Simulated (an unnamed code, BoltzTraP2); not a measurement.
# Strain and the band edges of BeH2 (invented, CdI2 type)

What does a small strain do to the gap and valleys of BeH2 (invented, CdI2 type)? The cell was relaxed beforehand at this level; its volume lies 36.5 % under that of the starting entry.

Main program and level: unnamed code; DFT PBEsol, scalar-relativistic, plane waves, PAW.

### Step 1. The structure

It takes space group P-3m1 (No. 164, trigonal). The conventional cell has a = 2.310 Å, b = 2.310 Å, c = 4.107 Å, α = 90.00°, β = 90.00°, γ = 120.00°. Nearest to Be lie 6 H at 1.60 Å. Nearest to H lie 3 Be at 1.60 Å. Farther neighbours are not listed.

As a file:

```cif
data_structure
_symmetry_space_group_name_H-M 'P-3m1'
_symmetry_Int_Tables_number 164
_cell_length_a 2.3102
_cell_length_b 2.3102
_cell_length_c 4.1069
_cell_angle_alpha 90.000
_cell_angle_beta 90.000
_cell_angle_gamma 120.000
_cell_volume 18.98
loop_
_atom_site_label
_atom_site_type_symbol
_atom_site_symmetry_multiplicity
_atom_site_Wyckoff_symbol
_atom_site_fract_x
_atom_site_fract_y
_atom_site_fract_z
_atom_site_occupancy
Be1 Be 1 a 0.00000 0.00000 0.00000 1
H1 H 2 d 0.33333 0.66667 0.21482 1
```

### Step 2. Tight relaxation

The runs that follow take small differences, which need a base closer to rest than an ordinary relaxation gives.

input.yaml

```yaml
crystal:
  lattice:
    - [2.3102453253, 2.549e-07, 0.0]
    - [-1.1551228834, 2.0007310132, 0.0]
    - [0.0, 0.0, 4.1069393568]
  atoms:
    - { symbol: Be, position: [0.0, 0.0, 0.0] }
    - { symbol: H, position: [0.3333333333, 0.6666666667, 0.2148181064] }
    - { symbol: H, position: [0.6666666667, 0.3333333333, 0.7851818936] }
kpoints:
  mp_grid: { grid: [12, 12, 6] }
hamiltonian:
  xc: pbesol
scf:
  occupations: { method: fixed }
output:
  forces: true
  stress: true
  eigenvalues: true
relax:
  adjacent_minimum: "off"
  f_tol: 0.001
  max_steps: 60
  cell: { stress_tol: 0.01 }
```

Launch:

```console
> dft run input.yaml --threads 2 --pin off --max-ram 5120MiB --backend cpu --events-out ev --progress --plain --runs-dir out
```

Numbers of over 12 decimals in the logs are rounded to 6 here.

The program printed:

```text
Engine: dft, aarch64-unknown-linux-gnu
Pseudopotentials: kind: paw
Pseudopotential: Be, paw, valence charge 2, recommended cutoff 420 eV (normal), Be.paw
Pseudopotential: H, paw, valence charge 1, recommended cutoff 420 eV (normal), H.paw
Functional definition: PBEsol
  exchange = pbesol_x
  correlation = pbesol_c
Crystal: 3 atoms, lattice volume = 18.983 Å³
[...]
cell:  # Å, volume = 18.9593 Å³
    - [2.310147, 2.5488924572871376e-7, -2.676307756326153e-19]
    - [-1.155074, 2.000646, 1.7842052466553763e-19]
    - [-4.757691215075877e-19, 0, 4.102165]
  atoms:
    - { symbol: Be, position: [0, 0, 0] }
    - { symbol: H, position: [0.333333, 0.666667, 0.215069] }
    - { symbol: H, position: [0.666667, 0.333333, 0.784931] }
[key lines of the parts left out:]
SCF converged after 5 iterations
Free energy (F): -121.559716 eV
Fermi energy:    1.130230 eV
P = ⅓ Tr σ = -0.0005 GPa (-0.005 kbar)
```

Wall time 1.9 s (2 threads of Arm Neoverse V2, shared host); peak memory 0.27 GiB.

Step by step:

| step | energy less that of the first step (eV) | largest force component (eV/Å) | pressure (GPa) | volume (Å³) |
| --- | --- | --- | --- | --- |
| 1 | 0.0000 | 0.0001 | -0.01 | 18.98 |
| 2 | 0.0000 | 0.0001 | -0.01 | 18.97 |
| 3 | 0.0000 | 0.0001 | 0.00 | 18.96 |
| 4* | 0.0000 | 0.0001 | 0.00 | 18.96 |

Relaxation steps marked * repeat the geometry before them on a plane-wave basis chosen anew for their cell, so energy and pressure can jump there.

Forces are held to the 12 operations that the run works with; a distortion that breaks them can't arise in this run.

```csv
"conventional cell, symmetrised",before,after,change
a (Å),2.310,2.310,-0.0 %
b (Å),2.310,2.310,-0.0 %
c (Å),4.107,4.102,-0.1 %
volume (Å³/atom),6.33,6.32,-0.1 %
```

The relaxed structure:

```
Be H
1.0
     2.31015    0.00000    0.00000
    -1.15507    2.00065    0.00000
     0.00000    0.00000    4.10217
Be H
1 2
Direct
  0.00000 0.00000 0.00000
  0.33333 0.66667 0.21507
  0.66667 0.33333 0.78493
```

This step gave:

```yaml
free_energy: -121.5597 eV
pressure: -5.33e-4 GPa
energy_per_atom: -40.52 eV
volume_per_atom: 6.320 Å³
vbm_k: 0.25, 0.25, 0
cbm_k: 0, 0.4167, -0.3333
gap_on_the_ground_state_mesh: 3.815 eV
direct_gap_on_the_ground_state_mesh: 4.193 eV
```

### Step 3. Curvature at the band edges

The curvature is taken from levels at small steps around each extremum, in 13 directions and at two step lengths.

input.yaml

```yaml
crystal:
  lattice:
    - [2.3101472029, 2.549e-07, 0.0]
    - [-1.1550738222, 2.0006460368, 0.0]
    - [0.0, 0.0, 4.102165497]
  atoms:
    - { symbol: Be, position: [0.0, 0.0, 0.0] }
    - { symbol: H, position: [0.3333333333, 0.6666666667, 0.2150686024] }
    - { symbol: H, position: [0.6666666667, 0.3333333333, 0.7849313976] }
kpoints:
  mp_grid: { grid: [12, 12, 6] }
hamiltonian:
  xc: pbesol
scf:
  occupations: { method: gaussian, width: 0.01 }
  n_extra_bands: 9
output:
  eigenvalues: true
  eigenstates:
    kpoints:
      - [0.0, 0.436096359, -0.339033413]
      - [0.002941371, 0.434625673, -0.339033413]
      - [0.0, 0.43864366, -0.339033413]
      - [0.0, 0.436096359, -0.333810374]
      - [0.002079863, 0.436857641, -0.339033413]
      - [0.002079863, 0.433255213, -0.339033413]
      - [0.002079863, 0.435056427, -0.335340167]
      - [0.002079863, 0.435056427, -0.34272666]
      [... 204 more points cut here ...]
checkpoint:
  read: start.run
  write: ck
  compress: false
  write_wavefunctions: false
  write_every: 100000
```

The program printed:

```text
Warning: checkpoint.read: basis.xc_grid differs: saved 2, current 1 (points along each axis for each point of the dense box; where the key is left out runs that use forces, runs that use the stress, dielectric runs by a finite field, finite-displacement phonons, runs of phonons.displacement_patterns under a GGA or a meta-GGA, phonons by method: dfpt, dielectric runs by the response, runs on support functions, runs on [...]
[...]
Internal energy: -121.559676 eV  (E = F + TS)
E sigma→0 (E₀):  -121.559676 eV
Fermi energy:    3.037647 eV
[...]
--- Band table (eV; the first three rows and the last of 100) ---
  k-point 0: bands = [-8.6796, -2.9755, 5.6076, 19.2515, 19.2515, 21.8011, ... 5 higher]
  k-point 1: bands = [-8.5516, -3.4588, 6.5950, 19.2652, 19.2652, 20.5875, ... 5 higher]
  k-point 2: bands = [-8.2435, -4.3490, 9.0370, 16.5635, 19.2924, 19.2924, ... 5 higher]
  k-point 99: bands = [-0.6772, -0.6772, 8.3809, 8.4452, 8.4452, 8.8584, ... 5 higher]
[key lines of the parts left out:]
SCF converged after 2 iterations
Free energy (F): -121.559676 eV
```

The job ended after 1.1 s (2 threads; peak memory 0.25 GiB).

This step gave:

```
gap                             : 3.712 eV
least direct gap at the extrema : 4.085 eV
```

Principal masses from central differences at 0.008 and 0.03 1/Å; none where several bands meet, where no mass tensor could be fitted or where the gap at the point is too small for a parabola; further search points (duplicates, points on the flank of a listed extremum, points without a mass tensor) are left out. Band extrema:

| band | point | k1 | k2 | k3 | valleys in the zone | degeneracy | E - E_VBM (eV) | direct gap there (eV) | m1 (m_e) | m2 (m_e) | m3 (m_e) | DOS mass of one valley (m_e) | conductivity mass (m_e) | non-parabolicity (1/eV) |
| --- | --- | --- | --- | --- | --- | --- | --- | --- | --- | --- | --- | --- | --- | --- |
| conduction | (0,0.44,-0.34) | 0 | 0.4361 | -0.339 | 6 | 1 | 3.712 | 4.085 | 0.149 | 0.896 | 1.39 | 0.571 | 0.352 | - |
| conduction | Γ | 0 | 0 | 0 | 1 | 1 | 4.46 | 8.583 | 0.235 | 1.31 | 1.32 | 0.741 | 0.52 | - |
| valence | Γ-K 0.73 | 0.2433 | 0.244 | -7.00e-4 | 6 | 1 | 0 | 5.717 | 0.275 | 1.06 | 6.11 | 1.21 | 0.632 | - |

The refined gap is 3.712 eV, 103 meV under the value on the ground-state mesh, which misses an extremum.

### Step 4. Strained cell: uniform, +0.5 %

Uniform scaling of the cell gives the volume potentials and the stiffness against it.

The cell differs from the one that the last finished run ended in (a 2.310 → 2.322 Å, b 2.310 → 2.322 Å, c 4.102 → 4.123 Å).

input.yaml

```yaml
crystal:
  lattice:
    - [2.3216979389, 2.562e-07, 0.0]
    - [-1.1608491913, 2.0106492669, 0.0]
    - [0.0, 0.0, 4.1226763245]
  atoms:
    - { symbol: Be, position: [0.0, 0.0, 0.0] }
    - { symbol: H, position: [0.3333333333, 0.6666666667, 0.2150686024] }
    - { symbol: H, position: [0.6666666667, 0.3333333333, 0.7849313976] }
kpoints:
  mp_grid: { grid: [9, 9, 4] }
hamiltonian:
  xc: pbesol
scf:
  occupations: { method: gaussian, width: 0.01 }
  n_extra_bands: 6
output:
  forces: true
  stress: true
  eigenvalues: true
  eigenstates:
    kpoints:
      - [-0.436096359, 0.436096359, 0.339033413]
      - [0.0, -0.436096359, 0.339033413]
      - [-0.436096359, 0.0, -0.339033413]
      - [-0.487302075, 0.244040197, 0.000659609]
      - [-0.243261878, -0.244040197, 0.000659609]
      - [-0.487302075, 0.243261878, -0.000659609]
      - [-0.243261878, 0.487302075, -0.000659609]
      - [-0.244040197, -0.243261878, -0.000659609]
      - [0.244040197, -0.487302075, -0.000659609]
  write_potential: true
  volumetric_format: npy
relax:
  adjacent_minimum: "off"
  f_tol: 0.002
  max_steps: 30
```

The program printed:

```text
[...]
P = ⅓ Tr σ = -0.7807 GPa (-7.807 kbar)
--- Band table (eV; the first three rows and the last of 43) ---
[...]
--- Relaxed structure (3 steps of the walk, 3 accepted, 0 SCFs on fresh bases) ---
  F+E_penalty+E_count = -121.55934890 eV   max|allowed force component| = 5.058e-5 eV/Å
  atoms:
    - { symbol: Be, position: [0, 0, 0] }
    - { symbol: H, position: [0.333333, 0.666667, 0.213310] }
    - { symbol: H, position: [0.666667, 0.333333, 0.786690] }
[key lines of the parts left out:]
SCF converged after 4 iterations
Free energy (F): -121.559349 eV
Fermi energy:    2.910106 eV
```

Run time: 0.9 s. Hardware: 2 threads; peak memory 0.25 GiB.

Step by step:

| step | energy less that of the first step (eV) | largest force component (eV/Å) |
| --- | --- | --- |
| 1 | 0.0000 | 0.0498 |
| 2 | -0.0004 | 0.0052 |
| 3 | -0.0004 | 0.0001 |

Forces are held to the 12 operations that the run works with; a distortion that breaks them can't arise in this run.

The relaxed structure:

```
Be H
1.0
     2.32170    0.00000    0.00000
    -1.16085    2.01065    0.00000
     0.00000    0.00000    4.12268
Be H
1 2
Direct
  0.00000 0.00000 0.00000
  0.33333 0.66667 0.21331
  0.66667 0.33333 0.78669
```

A gap read on the k-mesh alone can miss the band edges.

From the run's Fermi level; bands 1 to 2 are filled. Levels at the listed points:

```csv
k1,k2,k3,band 1 (eV),band 2 (eV),band 3 (eV),band 4 (eV),band 5 (eV)
-0.4361,0.4361,0.339,-6.788,-2.24,1.849,5.341,10.76
0,-0.4361,0.339,-6.788,-2.24,1.849,5.341,10.76
-0.4361,0,-0.339,-6.788,-2.24,1.849,5.341,10.76
-0.4873,0.244,7.00e-4,-6.942,-1.876,3.824,5.566,8.569
-0.2433,-0.244,7.00e-4,-6.942,-1.876,3.824,5.566,8.569
-0.4873,0.2433,-7.00e-4,-6.942,-1.876,3.824,5.566,8.569
-0.2433,0.4873,-7.00e-4,-6.942,-1.876,3.824,5.566,8.569
-0.244,-0.2433,-7.00e-4,-6.942,-1.876,3.824,5.566,8.569
0.244,-0.4873,-7.00e-4,-6.942,-1.876,3.824,5.566,8.569
```

The pressure is -0.78 GPa.

### Step 5. Strained cell: uniform, -0.5 %

The same strain reversed: the difference of the two runs gives the linear term.

The cell differs from the one that the last finished run ended in (a 2.322 → 2.299 Å, b 2.322 → 2.299 Å, c 4.123 → 4.082 Å).

Changes to input.yaml since step 4:

```diff
@@ -2,5 +2,5 @@
   lattice:
-    - [2.3216979389, 2.562e-07, 0.0]
-    - [-1.1608491913, 2.0106492669, 0.0]
-    - [0.0, 0.0, 4.1226763245]
+    - [2.2985964669, 2.536e-07, 0.0]
+    - [-1.1492984531, 1.9906428066, 0.0]
+    - [0.0, 0.0, 4.0816546696]
   atoms:
```

The program printed:

```text
[...]
Crystal: 3 atoms, lattice volume = 18.676 Å³
Basis set: ecut = 420 eV, 361 PW (Γ), exchange–correlation on 32×32×60 points (8 copies of the dense FFT grid, shifted against one another)
Bands: 8, of which v1, the nominal top of the filled ones, is band 2 counted from 1 (1 counted from 0)
Symmetry: 12 space group operations
[...]
k-points: 43 of 324
[...]
P = ⅓ Tr σ = 0.8230 GPa (8.230 kbar)
--- Band table (eV; the first three rows and the last of 43) ---
[...]
--- Relaxed structure (3 steps of the walk, 3 accepted, 0 SCFs on fresh bases) ---
  F+E_penalty+E_count = -121.55930805 eV   max|allowed force component| = 2.806e-5 eV/Å
  atoms:
    - { symbol: Be, position: [0, 0, 1.4166831970515595e-19] }
    - { symbol: H, position: [0.333333, 0.666667, 0.216792] }
    - { symbol: H, position: [0.666667, 0.333333, 0.783208] }
[key lines of the parts left out:]
SCF converged after 4 iterations
Free energy (F): -121.559308 eV
Fermi energy:    3.114283 eV
```

Elapsed: 0.9 s, on 2 threads; peak memory 0.25 GiB; 1.6 s of CPU time.

The steps of the relaxation:

| step | energy less that of the first step (eV) | largest force component (eV/Å) |
| --- | --- | --- |
| 1 | 0.0000 | 0.0499 |
| 2 | -0.0003 | 0.0071 |
| 3 | -0.0004 | 0.0000 |

Forces are held to the 12 operations that the run works with; a distortion that breaks them can't arise in this run.

Final coordinates:

```xyz
3
Lattice="2.2986 0.0000 0.0000 -1.1493 1.9906 0.0000 0.0000 0.0000 4.0817" Properties=species:S:1:pos:R:3 pbc="T T T"
Be    0.0000    0.0000    0.0000
H     0.0000    1.3271    0.8849
H     1.1493    0.6635    3.1968
```

From the run's Fermi level; bands 1 to 2 are filled. Levels at the listed points:

| k1 | k2 | k3 | band 1 (eV) | band 2 (eV) | band 3 (eV) | band 4 (eV) | band 5 (eV) |
| --- | --- | --- | --- | --- | --- | --- | --- |
| -0.4361 | 0.4361 | 0.339 | -6.839 | -2.234 | 1.848 | 5.405 | 11.04 |
| 0 | -0.4361 | 0.339 | -6.839 | -2.234 | 1.848 | 5.405 | 11.04 |
| -0.4361 | 0 | -0.339 | -6.839 | -2.234 | 1.848 | 5.405 | 11.04 |
| -0.4873 | 0.244 | 7.00e-4 | -7.006 | -1.852 | 3.882 | 5.674 | 8.654 |
| -0.2433 | -0.244 | 7.00e-4 | -7.006 | -1.852 | 3.882 | 5.674 | 8.654 |
| -0.4873 | 0.2433 | -7.00e-4 | -7.006 | -1.852 | 3.882 | 5.674 | 8.654 |
| -0.2433 | 0.4873 | -7.00e-4 | -7.006 | -1.852 | 3.882 | 5.674 | 8.654 |
| -0.244 | -0.2433 | -7.00e-4 | -7.006 | -1.852 | 3.882 | 5.674 | 8.654 |
| 0.244 | -0.4873 | -7.00e-4 | -7.006 | -1.852 | 3.882 | 5.674 | 8.654 |

The pressure is 0.82 GPa.

### Step 6. Strained cell: along x, +0.5 %

A stretch along x gives the potentials and stresses for that axis.

The cell differs from the one that the last finished run ended in (a 2.299 → 2.322 Å, b 2.299 → 2.313 Å, c 4.082 → 4.102 Å).

Changes to input.yaml since step 5:

```diff
@@ -2,5 +2,5 @@
   lattice:
-    - [2.2985964669, 2.536e-07, 0.0]
-    - [-1.1492984531, 1.9906428066, 0.0]
-    - [0.0, 0.0, 4.0816546696]
+    - [2.3216979389, 2.549e-07, 0.0]
+    - [-1.1608491913, 2.0006460368, 0.0]
+    - [0.0, 0.0, 4.102165497]
   atoms:
```

The program printed:

```text
[...]
P = ⅓ Tr σ = -0.3901 GPa (-3.901 kbar)
--- Band table (eV; the first three rows and the last of 95) ---
[...]
--- Relaxed structure (2 steps of the walk, 2 accepted, 0 SCFs on fresh bases) ---
  F+E_penalty+E_count = -121.55971513 eV   max|allowed force component| = 1.226e-3 eV/Å
  atoms:
    - { symbol: Be, position: [0, 0, 0.0] }
    - { symbol: H, position: [0.333248, 0.666496, 0.214746] }
    - { symbol: H, position: [0.666752, 0.333504, 0.785254] }
[key lines of the parts left out:]
SCF converged after 4 iterations
Free energy (F): -121.559715 eV
Fermi energy:    2.984245 eV
```

The job ended after 1.1 s (2 threads; peak memory 0.27 GiB).

Hardly anything moved in the relaxation; the energy changed by under 0.2 meV an atom.

From the run's Fermi level; bands 1 to 2 are filled. Levels at the listed points:

```csv
k1,k2,k3,band 1 (eV),band 2 (eV),band 3 (eV),band 4 (eV),band 5 (eV)
-0.4361,0.4361,0.339,-6.817,-2.262,1.815,5.324,10.88
0,-0.4361,0.339,-6.779,-2.207,1.877,5.4,10.72
-0.4361,0,-0.339,-6.817,-2.262,1.815,5.324,10.88
-0.4873,0.244,7.00e-4,-6.985,-1.89,3.826,5.591,8.575
-0.2433,-0.244,7.00e-4,-6.957,-1.861,3.847,5.579,8.593
-0.4873,0.2433,-7.00e-4,-6.985,-1.89,3.826,5.591,8.575
-0.2433,0.4873,-7.00e-4,-6.957,-1.861,3.847,5.579,8.593
-0.244,-0.2433,-7.00e-4,-6.957,-1.861,3.846,5.58,8.593
0.244,-0.4873,-7.00e-4,-6.957,-1.861,3.846,5.58,8.593
```

### Step 7. Strained cell: along x, -0.5 %

The opposite sign, so that central differences cancel the even orders.

The cell differs from the one that the last finished run ended in (a 2.322 → 2.299 Å, b 2.313 → 2.307 Å, γ 120.1 → 119.9°).

Changes to input.yaml since step 6:

```diff
@@ -2,4 +2,4 @@
   lattice:
-    - [2.3216979389, 2.549e-07, 0.0]
-    - [-1.1608491913, 2.0006460368, 0.0]
+    - [2.2985964669, 2.549e-07, 0.0]
+    - [-1.1492984531, 2.0006460368, 0.0]
     - [0.0, 0.0, 4.102165497]
```

The program printed:

```text
[...]
Crystal: 3 atoms, lattice volume = 18.865 Å³
Basis set: ecut = 420 eV, 365 PW (Γ), exchange–correlation on 32×32×60 points (8 copies of the dense FFT grid, shifted against one another)
Bands: 8, of which v1, the nominal top of the filled ones, is band 2 counted from 1 (1 counted from 0)
Symmetry: 4 space group operations
[...]
k-points: 95 of 324
[...]
P = ⅓ Tr σ = 0.4064 GPa (4.064 kbar)
--- Band table (eV; the first three rows and the last of 95) ---
[...]
--- Relaxed structure (2 steps of the walk, 2 accepted, 0 SCFs on fresh bases) ---
  F+E_penalty+E_count = -121.55973489 eV   max|allowed force component| = 1.178e-3 eV/Å
  atoms:
    - { symbol: Be, position: [0.0, 0.0, 0.0] }
    - { symbol: H, position: [0.333417, 0.666835, 0.215346] }
    - { symbol: H, position: [0.666583, 0.333165, 0.784654] }
[key lines of the parts left out:]
SCF converged after 4 iterations
Free energy (F): -121.559735 eV
Fermi energy:    3.035877 eV
```

Wall time 1.1 s (2 threads); peak memory 0.27 GiB; 2 s of CPU time.

Hardly anything moved in the relaxation; the energy changed by under 0.2 meV an atom.

From the run's Fermi level; bands 1 to 2 are filled. Levels at the listed points:

| k1 | k2 | k3 | band 1 (eV) | band 2 (eV) | band 3 (eV) | band 4 (eV) | band 5 (eV) |
| --- | --- | --- | --- | --- | --- | --- | --- |
| -0.4361 | 0.4361 | 0.339 | -6.806 | -2.209 | 1.885 | 5.425 | 10.92 |
| 0 | -0.4361 | 0.339 | -6.845 | -2.265 | 1.822 | 5.347 | 11.09 |
| -0.4361 | 0 | -0.339 | -6.806 | -2.209 | 1.885 | 5.425 | 10.92 |
| -0.4873 | 0.244 | 7.00e-4 | -6.959 | -1.835 | 3.883 | 5.654 | 8.649 |
| -0.2433 | -0.244 | 7.00e-4 | -6.987 | -1.865 | 3.861 | 5.667 | 8.631 |
| -0.4873 | 0.2433 | -7.00e-4 | -6.959 | -1.835 | 3.883 | 5.654 | 8.649 |
| -0.2433 | 0.4873 | -7.00e-4 | -6.987 | -1.865 | 3.861 | 5.667 | 8.631 |
| -0.244 | -0.2433 | -7.00e-4 | -6.987 | -1.865 | 3.861 | 5.666 | 8.631 |
| 0.244 | -0.4873 | -7.00e-4 | -6.987 | -1.865 | 3.861 | 5.666 | 8.631 |

(Continued in part 2 of 2.)

[Launcher and loader lines and one remark on files are left out of these logs.]

[Logs are printed without paths, hosts, clocks, repeated set-up lines and the standing remarks that a program may print on its own settings, such as how far it seeks lower states.]

[Hosts, paths, dates, database ids (printed as entryN), source tags and the programs' standing remarks are cut or masked in the printed files.]
